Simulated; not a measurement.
Entries from a set of simulations; values are calculated unless marked as measured.

### The stack of Zr2CF2 MXene under 2H-MoSe2, shifted by two thirds of the diagonal between two gates

The cell holds 8 atoms: 2 F, 2 Zr, 1 C, 2 Se and 1 Mo. Cell: a = 3.283 Å, b = 3.283 Å, c = 52.239 Å, α = 90.0°, β = 90.0°, γ = 120.0°. Regions: layer 1: Zr2CF2 MXene, 5 atoms (2 F, 2 Zr and 1 C); layer 2: 2H-MoSe2, 3 atoms (2 Se and 1 Mo). Vacuum lies along c.

```xyz
8
Lattice="3.2825 0.0000 0.0000 -1.6413 2.8428 0.0000 0.0000 0.0000 52.2389" Properties=species:S:1:pos:R:3
F     0.0000    1.8952   20.5000
Zr    1.6413    0.9476   21.8355
C     0.0000    0.0000   23.0672
Zr    0.0000    1.8952   24.2989
F     1.6413    0.9476   25.6208
Se    0.0000    0.0000   28.3931
Mo    1.6413    0.9476   30.0643
Se    0.0000    0.0000   31.7389
```

```
method                                   : plane-wave DFT, PBE-D3(BJ), built-in PAW (and 2 further levels or steps)
program                                  : unnamed code
settings of one run                      : cutoff 420 eV, 24×24×1 k-mesh, Fermi-Dirac occupations, smearing width 0.05 eV, 2 layers, gates two, opposite, displacement field 0, distance from the layer to a gate 4 Å
cost                                     : 9 runs, 21 min in all on 4 threads of Arm Neoverse V1, shared host (the runs of this entry)
notes                                    : This run has no spin polarisation, although Mo can carry a moment. The program’s warnings: xc potential rough in thin density. The main runs have no spin polarisation; a magnetic state could lie lower and would change these results. Spin-orbit coupling is left out, which matters for the bands of elements this heavy. The MXene’s terminations sit over the metal atoms of its far layer; the site over carbon or nitrogen, which some compounds prefer, was not run.
gap with uncharged gates                 : none
electrostatic distance between the gates : 8.22 Å
geometric distance between the gates     : 19.2 Å
gap at 3.62 V/nm                         : none
```

The stack has no gap, with or without a field of 3.6 V/nm. The layers screen the field: the voltage is that of a vacuum gap 11.0 Å narrower than the real distance.

[Logs are printed without paths, hosts, clocks, repeated set-up lines and the standing remarks that a program may print on its own settings, such as how far it seeks lower states.]

[Hosts, paths, dates, database ids (printed as entryN), source tags and the programs' standing remarks are cut or masked in the printed files.]

[Maps of the electrostatic potential energy from the program leave out the sawtooth potential of an applied field or a dipole correction, so their vacuum need not be flat; planar profiles and work functions include it.]
